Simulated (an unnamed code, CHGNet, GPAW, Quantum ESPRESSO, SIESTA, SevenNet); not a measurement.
**Codes compared on V/W superlattice along [001] (64 atoms)**

Aim: run V/W superlattice along [001] (64 atoms) in several programs and set results side by side. A plane-wave run serves as the reference.

Calculated with the unnamed code; Kohn-Sham DFT, PBE, PAW, plane waves.

### 1. The starting structure

The cell holds 64 atoms: 32 V and 32 W. Cell: a = 6.195 Å, b = 6.195 Å, c = 24.789 Å, α = 90.0°, β = 90.0°, γ = 90.0°. Bcc lattice with in-plane constant 3.0975 Å; 4 periods of V and 4 of W along [001], 2 x 2 in-plane cells; the two parts stretched along z by 0.9633 and 1.0374; not relaxed, displaced by a Gaussian of 0.02 Å. Then every atom was moved at random, 0.03 Å r.m.s. a Cartesian component. Regions: V, 32 atoms (32 V); W, 32 atoms (32 W). The structure's axis is c.

### 2. Reference: unnamed code, plane waves

The PAW files are the set soft_2.

input.yaml reads:

```yaml
crystal:
  lattice:
    - [6.195, 0.0, 0.0]
    - [0.0, 6.195, 0.0]
    - [0.0, 0.0, 24.78867]
  atoms:
    - { symbol: V, position: [0.0025, 0.00087, 0.00156], spin: 1.0 }
    - { symbol: V, position: [0.50204, 0.00047, 0.99772], spin: 1.0 }
    - { symbol: V, position: [0.99678, 0.50117, 0.00023], spin: 1.0 }
    - { symbol: V, position: [0.9931, 0.99244, 0.12154], spin: 1.0 }
    [... 54 atom lines left out ...]
    - { symbol: W, position: [0.24806, 0.2553, 0.93453] }
    - { symbol: W, position: [0.49909, 0.49736, 0.87088] }
    - { symbol: W, position: [0.74888, 0.74653, 0.80634] }
    - { symbol: W, position: [0.74583, 0.24493, 0.9333] }
    - { symbol: W, position: [0.23622, 0.74839, 0.93499] }
    - { symbol: W, position: [0.75795, 0.74683, 0.93534] }
magnetization:
  spin_polarized: true
kpoints:
  mp_grid: { grid: [1, 1, 1] }
hamiltonian:
  xc: pbe
scf:
  occupations: { method: fermi_dirac, width: 0.05 }
  lower_state_search: "off"
output:
  forces: true
  eigenvalues: true
  populations: true
  stress: true
```

Command:

```bash
> dft run input.yaml --threads 4 --pin off --max-ram 8192MiB --backend cpu --events-out ev --progress --plain --runs-dir out
```

Numbers of over 12 decimals in the logs are rounded to 6 here.

Output:

```text
[...]
Pseudopotentials: kind: paw
Pseudopotential: V, paw, valence charge 13, recommended cutoff 420 eV (normal), V.paw
Pseudopotential: W, paw, valence charge 14, recommended cutoff 420 eV (normal), W.paw
[... 5 lines on functional and potentials left out ...]
Crystal: 64 atoms, lattice volume = 951.340 Å³
Basis set: ecut = 420 eV, 18655 PW (Γ), exchange–correlation on 90×90×360 points (8 copies of the dense FFT grid, shifted against one another)
Bands: 538, of which v1, the nominal top of the filled ones, is band 432 counted from 1 (431 counted from 0)
Symmetry: 1 space group operations
Space group: P1 (ITA 1), of the structure as read, at distance tolerance 9.8e-5 Å
Magnetic group: BNS 1.1 (UNI 1), of the structure as read, at distance tolerance 9.8e-5 Å
k-points: 1
[... 5 lines on functional and potentials left out ...]
Initial density: superposition of atomic densities (chi_scale 0.1, normalization cell)
Starting moments: Σ|m| = 32 μB on 32 of 64 sites
Initial wavefunctions: pseudopotential atomic-orbital guess
[...]
SCF iter   1: F=—  HF=-425504.514688 eV  |F-HF|=—  |Δ(HF+E_count)|=         —  Δρ=5.98e-2 (↑5.04e-2 ↓5.98e-2)  dr2=4.46e3  dr2_m=1.04e1  M=13.464 μB ∫|m|=15.267 μB  β_m=0.30  ethr=3.10e-3  ⟨swp⟩=4.0  Hψ=3963  notcnv=0
preconditioner: auto → Kerker (q_TF=auto, 2.685 Å⁻¹)  [metal: Δε(μ)=0.017 eV  Ē_g=4.143 eV  σ=0.050 eV  W_gap=0.09  n_scr=304 (ndim 8)  ℏωp=22.6 eV  f_vac=0.000  D(μ)=90.99/eV (n_scr^D=1112)]
spin=Collinear: Kerker preconditioning applied to the charge; magnetization (m = ρ↑ − ρ↓) channel mixes plain (no charge-response kernel on spin).
SCF iter   2: F=—  HF=-425484.513570 eV  |F-HF|=—  |Δ(HF+E_count)|=    2.00e1  Δρ=4.46e-2 (↑4.46e-2 ↓2.61e-2)  dr2=4.85e2  dr2_m=4.79e0  M=16.178 μB ∫|m|=17.315 μB  β_m=0.30  ethr=3.10e-3  ⟨swp⟩=2.0  Hψ=1322  notcnv=0  defer=92
SCF iter   3: F=—  HF=-425477.452033 eV  |F-HF|=—  |Δ(HF+E_count)|=    7.06e0  Δρ=2.69e-2 (↑2.69e-2 ↓1.84e-2)  dr2=1.71e2  dr2_m=2.15e0  M=18.287 μB ∫|m|=18.695 μB  β_m=0.30  ethr=3.10e-3  ⟨swp⟩=2.5  Hψ=1468  notcnv=0  defer=105
[...]
SCF iter   7: F=—  HF=-425476.046929 eV  |F-HF|=—  |Δ(HF+E_count)|=   5.06e-2  Δρ=5.70e-3 (↑5.64e-3 ↓5.70e-3)  dr2=1.25e0  dr2_m=2.59e-1  M=17.159 μB ∫|m|=17.555 μB  β_m=0.30  ethr=1.40e-4  ⟨swp⟩=2.5  Hψ=1284  notcnv=0  defer=90
Mixer restart at iter 7: flushing history
spin-set hold released at iteration 7 (site moments contracting): the magnetisation degrees of freedom join the quasi-Newton model from the next iteration; the mixer history was flushed
SCF iter   8: F=—  HF=-425476.077373 eV  |F-HF|=—  |Δ(HF+E_count)|=   3.04e-2  Δρ=4.44e-3 (↑4.44e-3 ↓4.34e-3)  dr2=2.15e-1  dr2_m=1.53e-1  M=17.156 μB ∫|m|=17.491 μB  β_m=0.52  ethr=1.40e-4  ⟨swp⟩=2.5  Hψ=1082  notcnv=0  defer=90
SCF iter   9: F=—  HF=-425476.129608 eV  |F-HF|=—  |Δ(HF+E_count)|=   5.22e-2  Δρ=4.07e-3 (↑4.01e-3 ↓4.07e-3)  dr2=7.68e-1  dr2_m=8.08e-2  M=16.667 μB ∫|m|=17.002 μB  β_m=0.64  ethr=2.49e-5  ⟨swp⟩=2.0  Hψ=1491  notcnv=0  defer=90
[...]
SCF iter  38: F=—  HF=-425476.150171 eV  |F-HF|=—  |Δ(HF+E_count)|=   1.27e-8  Δρ=1.86e-6 (↑1.86e-6 ↓1.41e-6)  dr2=2.19e-7  dr2_m=9.36e-9  M=14.884 μB ∫|m|=15.022 μB  β_m=0.45  ethr=1.42e-11  ⟨swp⟩=2.0  Hψ=1334  notcnv=0
SCF iter  39: F=-425476.150171 eV  HF=-425476.150171 eV  |F-HF|=9.20e-8  |Δ(HF+E_count)|=   2.91e-9  Δρ=1.42e-6 (↑1.42e-6 ↓1.05e-6)  dr2=9.90e-8  dr2_m=4.88e-9  M=14.884 μB ∫|m|=15.022 μB  ethr=1.16e-11  ⟨swp⟩=1.0  Hψ=2310  notcnv=0
SCF 1 converged in 39 iterations: F = -425476.150171 eV  dr2 = 9.90e-8
[...]
SCF converged after 39 iterations
Magnetization: 14.8837 μB (439.4419 up, 424.5581 down)
Absolute magnetization: 15.0222 μB (∫|ρ↑−ρ↓|, with the PAW one-centre terms)
Spin contamination: 0.4793 ħ² per cell (⟨S²⟩ above its minimum at these occupations)
Per-site moments (μB) at R_I (Å): [(0.144140, 1.077706), (0.241969, 1.101034), (0.146228, 1.072071), (0.412599, 1.065078), (0.374493, 1.074238), [...]
Free energy (F): -425476.150171 eV
Harris-Foulkes:  -425476.150171 eV  (|F-HF|=9.20e-8)
Internal energy: -425475.389088 eV  (E = F + TS)
E sigma→0 (E₀):  -425475.769630 eV
Entropy (-TS):   -0.761083 eV (-11.892 meV/atom)
Fermi energy:    19.798562 eV
--- Per-component energies (eV) ---
[...]
Σ components = -425476.150171   (vs F -425476.150171, Δ=0.00e0)
--- Forces (eV/Å), atoms counted from 1 ---
  atom   1  V      0.05568472     0.00402111    -0.10408925
  atom   2  V      0.11453597     0.06122510     0.31296351
  atom   3  V      0.14680768    -0.04132240     0.39864531
  atom   4  V      0.11262007     0.15544963     0.13022526
[...]
atom  64  W     -0.93763684     0.17651639     1.15193354
  max |Σ_I F_I| component: 2.78e-5 eV/Å
--- Stress (GPa, compression-positive) ---
        4.119370      -0.039094       0.171538
       -0.039094       4.061461       0.191447
        0.171538       0.191447       1.959885
  P = ⅓ Tr σ = 3.3802 GPa (33.802 kbar)
--- Band table (eV) ---
  k-point 0 ↑: bands = ["-54.0620", "-54.0417", "-54.0005", "-53.9636", [... 522 levels ...], "21.9707", "21.9979", "22.0083", "22.0262", "22.0515", "22.0873", "22.1355", "22.1438", "22.1524", "22.1766", "22.3662", "22.3753"]
  k-point 0 ↓: bands = ["-54.0531", "-54.0327", "-53.9912", "-53.9542", [... 522 levels ...], "22.2145", "22.2184", "22.2269", "22.2502", "22.2841", "22.3371", "22.3388", "22.3490", "22.3635", "22.4095", "22.5633", "22.5879"]
--- Löwdin populations: 64 sites ---
  site symbol       q [e]    m [muB]
     0      V     12.7850     0.1729
     1      V     12.7827     0.2877
     2      V     12.7909     0.1800
[...]
63      W     13.8827     0.0147
  spilling = 0.011452 (of n_electrons = 864.000000)
```

Wall time 95 s (4 threads of Arm Neoverse V2, shared host); peak memory 2.8 GiB.

The run gave:

```
free energy                             : -425476.1502 eV
free energy per atom                    : -6648.0648 eV/atom
SCF cycles                              : 39
pressure                                : 3.38 GPa
r.m.s. force component                  : 0.4136 eV/Å
longest force                           : 1.547 eV/Å
Fermi energy                            : 19.8 eV
levels partly filled by over 2 per cent : 36
total moment                            : 14.88 μB
absolute moment                         : 15.02 μB
spilling of the projection              : 0.01145
```

Length of the force by element:

```tsv
element	coordination	atoms	mean length of the force (eV/Å)	spread	least	most
V	all	32	0.298	0.142	0.0818	0.602
W	all	32	0.888	0.358	0.376	1.55
```

By region:

```tsv
region	atoms	mean length of the force (eV/Å)
V	32	0.299
W	32	0.888
```

Magnetic moments by element:

```tsv
element	coordination	atoms	mean moment (μB)	spread	least	most
V	all	32	0.337	0.103	0.136	0.506
W	all	32	0.0161	0.0061	0.0012	0.0302
```

The levels nearest the highest filled one (over half full), pooled over k-points and spins:

```tsv
level less the highest filled one (eV)	occupation
-0.0473	0.782
-0.0384	0.75
-0.0286	0.711
-0.0053	0.607
-0.004	0.601
0	0.581
0.0203	0.481
0.0233	0.466
0.0331	0.417
0.0436	0.367
0.0612	0.29
0.0678	0.264
```

The run ends at a pressure of 3.38 GPa, with forces up to 1.5 eV/Å.

### 3. Structure statistics

Density 13.1 g/cm³, 14.86 Å³ an atom.

Pair distribution functions g(r), in bins of 0.2 Å:

```tsv
r (Å)	total	V-V	V-W	W-W
2.50	0.53	1.68	0.17	0.11
2.70	5.83	10.09	1.48	10.29
2.90	0.65	1.52	0.08	0.91
3.10	2.94	5.41	0.50	5.37
3.30	0.31	0.00	0.04	1.19
3.50	0.00	0.00	0.00	0.00
3.70	0.00	0.00	0.00	0.00
3.90	0.00	0.00	0.00	0.00
4.10	0.02	0.09	0.00	0.00
4.30	2.22	5.28	0.73	2.14
4.50	1.44	0.94	0.51	3.80
4.70	0.02	0.00	0.00	0.07
4.90	0.57	1.78	0.23	0.06
5.10	3.69	6.75	1.55	4.94
5.30	2.15	2.67	1.06	3.81
5.50	0.60	0.05	0.23	1.91
5.70	0.01	0.00	0.00	0.02
5.90	0.08	0.23	0.04	0.00
6.10	0.71	1.34	0.12	1.24
6.30	0.08	0.00	0.12	0.07
6.50	0.33	0.81	0.14	0.23
6.70	2.33	4.66	1.46	1.71
6.90	2.81	3.51	1.30	5.14
7.10	0.63	0.06	0.41	1.66
7.30	0.21	0.51	0.08	0.15
7.50	1.21	2.59	0.80	0.67
7.70	1.17	0.80	0.85	2.20
7.90	0.83	1.49	0.55	0.73
```

### 4. The ladder

The programs:
- CHGNet: machine-learned potential, published weights.
- Quantum ESPRESSO 7.5: plane waves; labels (QE) give functional, pseudopotential set and cutoffs of waves/density.
- SIESTA 5.4.2: numerical atomic orbitals, whose automatically made sets are far from complete, with PseudoDojo norm-conserving potentials that we converted to its format (checked against plane waves on the same files for H, C, O, Si, Ge and Ca alone); labels give functional, basis size, energy shift and mesh cutoff.
- SevenNet: machine-learned potential, published weights.

All use the same cell and atoms; the electronic-structure runs use the same k-mesh, and an electronic temperature of 580 K (0.05 eV) where levels are smeared.

Differences are against the plane-wave reference, forces as r.m.s. over components; share is that over the reference's r.m.s. force, slope the least-squares factor from reference forces to these. Total energies of different programs have different zeros and aren't compared.

```tsv
run	Δ force, r.m.s. (meV/Å)	share (%)	slope	Δ pressure (GPa)	cores	CPU time	memory (GiB)
reference	-	-	-	-	4	6.3 min	2.8
CHGNet 0.3.0 potential	211	51.0	0.715	0.270	1	-	-
CHGNet r2SCAN potential	238	57.7	0.496	-2.98	1	-	-
QE PBE, sssp-1.3.0-efficiency, 45/360 Ry	10.8	2.62	1.022	-0.884	4	-	-
SIESTA PBE, DZP, shift 0.01 Ry, mesh 500 Ry	89.9	21.7	1.165	-0.790	4	-	-
SevenNet 0 potential	199	48.2	0.835	0.663	1	-	-
```

CPU time is summed over cores on a shared host, where runs went side by side, so it is rough.

Runs without a result: GPAW PBE, LCAO dzp, h 0.2 Å (cut off at its time limit); SIESTA PBE, SZ, shift 0.01 Ry, mesh 500 Ry (cut off at its time limit); GPAW RPBE, LCAO dzp, h 0.2 Å (cut off at its time limit); GPAW PBE, LCAO szp(dzp), h 0.2 Å (cut off at its time limit); GPAW PBE, LCAO dzp, h 0.22 Å (cut off at its time limit); GPAW PBE, LCAO sz(dzp), h 0.2 Å (cut off at its time limit).

### 5. Results

```yaml
reference_r_m_s_force_component: 0.414 eV/Å
nearest_in_forces: QE PBE, sssp-1.3.0-efficiency, 45/360 Ry, 2.6 %
farthest_in_forces: CHGNet r2SCAN potential, 58 %
```

PBE on plane waves or a grid with other potentials, cutoffs or grids differs from the reference by 2.6 % (QE PBE, sssp-1.3.0-efficiency, 45/360 Ry) of the r.m.s. force; this holds the reference's own error, so differences of a few per cent don't tell which side is nearer the exact PBE result (QE's 45 Ry are 612 eV, against the reference's 420 eV). The PBE run in local orbitals differs by 22 % (SIESTA PBE, DZP, shift 0.01 Ry, mesh 500 Ry); basis, grid and potentials can all enter. Machine-learned potentials differ by 48 % (SevenNet 0 potential) to 58 % (CHGNet r2SCAN potential); they were trained on other programs' data, some at another functional. The reference samples few k-points for this cell, and its sampling error, which other DFT runs on the same mesh share, can be part of so large a difference. Among those trained on PBE data the slope goes as low as 0.71, with a correlation of 0.86, so directions differ as well as sizes. SIESTA PBE, DZP, shift 0.01 Ry, mesh 500 Ry needed 72 SCF steps. SIESTA PBE, DZP, shift 0.01 Ry, mesh 500 Ry stiffens the forces by a factor of 1.16 while following their directions (correlation 0.993); the difference isn't even, but is largest on one element. In the reference: 36 levels are partly filled, by over 2 % (at Γ alone), as in a metal. In the reference: the cell holds a total moment of 14.9 μB. Machine-learned potentials mimic data converged in k, so the reference's own k-point error enters their differences. In the spin-polarised runs the search for a state of lower energy was switched off. The run was spin polarised, started with 32 parallel moments, ending at 14.9 μB in the cell; that starting order needn't be the real material's, and it bears on forces, charges and levels. The host structure and its lattice constant were typed by rule, without a check against the phase diagram. The reference's pressure of 3.4 GPa belongs to a cell and atoms that aren't relaxed at this level. The electronic-structure runs sample only Γ, in a cell whose shortest periodic width is 6 Å, which is coarse for a cell with partly filled levels. Spin–orbit coupling is left out, which matters for the levels of the heavy elements.

[Also dropped from logs without a mark: logging warnings of Python, and SIESTA's first energy breakdown and zero terms.]

[Logs are printed without paths, hosts, clocks, repeated set-up lines and the standing remarks that a program may print on its own settings, such as how far it seeks lower states.]

[Hosts, paths, dates, database ids (printed as entryN), source tags and the programs' standing remarks are cut or masked in the printed files.]
